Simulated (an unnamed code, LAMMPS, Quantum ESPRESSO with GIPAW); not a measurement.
# P4Si11O32: 17O MQMAS, from peak positions to sites

The model is an amorphous phosphorus-doped silica of 47 atoms, P4Si11O32, relaxed by DFT; shifts by GIPAW (PBE, against liquid water), field gradients by PAW. The triple-quantum MAS spectrum is simulated at 20 T (115.5 MHz, spin 5/2), sheared, with both axes in ppm so that δ_F1 = δ_iso − (10/17) δ_QIS and the centre of gravity δ_F2 = δ_iso + δ_QIS.

| ridge | atoms | δ_F1 (ppm) | δ_F2 (ppm) |
| --- | --- | --- | --- |
| 1 | 1 | 128.93 | 72.85 |
| 2 | 1 | 123.31 | 107.93 |
| 3 | 1 | 119.51 | 81.18 |
| 4 | 1 | 113.97 | 95.34 |
| 5 | 1 | 102.22 | 57.34 |
| 6 | 1 | 101.96 | 53.55 |
| 7 | 1 | 99.81 | 58.04 |
| 8 | 1 | 97.95 | 53.16 |
| 9 | 1 | 97.01 | 52.95 |
| 10 | 1 | 95.55 | 50.28 |
| 11 | 1 | 94.85 | 48.30 |
| 12 | 1 | 93.74 | 44.50 |
| 13 | 1 | 92.86 | 41.51 |
| 14 | 1 | 91.30 | 33.79 |
| 15 | 1 | 90.29 | 45.19 |
| 16 | 1 | 78.65 | 45.44 |
| 17 | 1 | 71.91 | 25.78 |
| 18 | 1 | 71.79 | 26.74 |
| 19 | 1 | 66.33 | 33.73 |
| 20 | 1 | 62.80 | 40.58 |
| 21 | 1 | 60.82 | 35.45 |
| 22 | 1 | 56.29 | 20.03 |
| 23 | 1 | 55.24 | 26.12 |
| 24 | 1 | 55.17 | 22.98 |
| 25 | 1 | 53.93 | 21.25 |
| 26 | 1 | 53.23 | 18.64 |
| 27 | 1 | 52.12 | 17.44 |
| 28 | 1 | 50.84 | 43.65 |
| 29 | 1 | 49.92 | 18.92 |
| 30 | 1 | 47.87 | 20.40 |
| 31 | 1 | 45.98 | 14.22 |
| 32 | 1 | 45.08 | 9.63 |

**Question.** Find δ_iso and P_Q for each ridge.

δ_iso = (17 δ_F1 + 10 δ_F2) / 27 and δ_QIS = (17/27)(δ_F2 − δ_F1) = −6000 (P_Q/ν0)² ppm, with P_Q = |C_Q| (1 + η²/3)^½.

| ridge | δ_iso (ppm) | P_Q (MHz) | surroundings in the model | mean bond (Å) | bridge angle (°) |
| --- | --- | --- | --- | --- | --- |
| 1 | 108.2 | 8.86 | bridging P-O-P | 1.608 | 125 |
| 2 | 117.6 | 4.64 | non-bridging P-O | 1.468 | - |
| 3 | 105.3 | 7.32 | bridging P-O-Si | 1.697 | 155 |
| 4 | 107.1 | 5.11 | non-bridging P-O | 1.464 | - |
| 5 | 85.6 | 7.92 | bridging P-O-Si | 1.647 | 146 |
| 6 | 84.0 | 8.23 | bridging P-O-Si | 1.624 | 141 |
| 7 | 84.3 | 7.65 | bridging P-O-Si | 1.623 | 129 |
| 8 | 81.4 | 7.92 | bridging P-O-Si | 1.610 | 135 |
| 9 | 80.7 | 7.85 | bridging P-O-Si | 1.610 | 144 |
| 10 | 78.8 | 7.96 | bridging P-O-Si | 1.626 | 134 |
| 11 | 77.6 | 8.07 | bridging P-O-Si | 1.602 | 143 |
| 12 | 75.5 | 8.30 | bridging P-O-Si | 1.615 | 146 |
| 13 | 73.8 | 8.48 | bridging P-O-Si | 1.626 | 155 |
| 14 | 70.0 | 8.97 | bridging P-O-Si | 1.616 | 162 |
| 15 | 73.6 | 7.95 | bridging P-O-Si | 1.607 | 141 |
| 16 | 66.3 | 6.82 | bridging Si-O-Si | 1.629 | 151 |
| 17 | 54.8 | 8.03 | bridging Si-O-Si | 1.683 | 162 |
| 18 | 55.1 | 7.94 | bridging Si-O-Si | 1.645 | 179 |
| 19 | 54.3 | 6.75 | bridging Si-O-Si | 1.636 | 139 |
| 20 | 54.6 | 5.58 | bridging Si-O-Si | 1.627 | 134 |
| 21 | 51.4 | 5.96 | bridging Si-O-Si | 1.635 | 143 |
| 22 | 42.9 | 7.12 | bridging Si-O-Si | 1.628 | 171 |
| 23 | 44.5 | 6.38 | bridging Si-O-Si | 1.615 | 155 |
| 24 | 43.2 | 6.71 | bridging Si-O-Si | 1.628 | 154 |
| 25 | 41.8 | 6.76 | bridging Si-O-Si | 1.643 | 148 |
| 26 | 40.4 | 6.96 | bridging Si-O-Si | 1.637 | 148 |
| 27 | 39.3 | 6.97 | bridging Si-O-Si | 1.612 | 158 |
| 28 | 48.2 | 3.17 | non-bridging Si-O | 1.538 | - |
| 29 | 38.4 | 6.59 | bridging Si-O-Si | 1.615 | 150 |
| 30 | 37.7 | 6.20 | bridging Si-O-Si | 1.634 | 126 |
| 31 | 34.2 | 6.67 | bridging Si-O-Si | 1.608 | 162 |
| 32 | 32.0 | 7.04 | bridging Si-O-Si | 1.630 | 154 |

The last columns come from the model and can't be read from the spectrum alone. Sites with P_Q over about 8 MHz are hard to excite and would be weak in a measured spectrum. By surroundings the 17O shifts are non-bridging P-O: 107.1 to 117.6; bridging P-O-P: 108.2; bridging P-O-Si: 70.0 to 105.3; non-bridging Si-O: 48.2; bridging Si-O-Si: 32.0 to 66.3 ppm. The shares of structural units belong to this one small cell, cooled at 100 K/ps, and are not those of a real glass. In tests on four oxide crystals this set-up gave field gradients 4 to 9 % above those of a second PAW code at oxygen, and 6 % below at Al in corundum. The response used a single k-point, (¼, ¼, ¼). In tests on three oxide cells of about 25 atoms that left errors of 1 to 3.5 ppm on Si and Al, under 1 ppm on B, Li and H and 5 to 12 ppm on O (r.m.s., against a shifted 2×2×2 mesh); other nuclei were not tested. Spans missed by up to 10 ppm on Si and Al and by tens of ppm on O, so none are given for anions. The reference line of 17O has a scatter of 5.0 ppm. With no modifier, H or F in the cell, an oxygen on one silicon alone is a defect left by the quench.

Wall times in the study that this comes from, which may hold more runs than are used here (PBE, Si11P4O32, 47 atoms), on shared hosts:

| program | run | k-mesh | cutoff | hardware | wall time |
| --- | --- | --- | --- | --- | --- |
| unnamed code | SCF and fields at the nuclei | 2×2×2 | 420 eV | 4 threads of Arm Neoverse V1 | 36 s |

Each time is that of one step. Some steps read the files of earlier runs, which need not all be listed here.

[Hosts, paths, dates, database ids (printed as entryN), source tags and the programs' standing remarks are cut or masked in the printed files.]

[Where a shifted k mesh is named, it is that of the shielding runs; field gradients and relaxations by the unnamed code can have run on the unshifted mesh.]

[This study's Quantum ESPRESSO runs used a patched development version (8.0dev).]
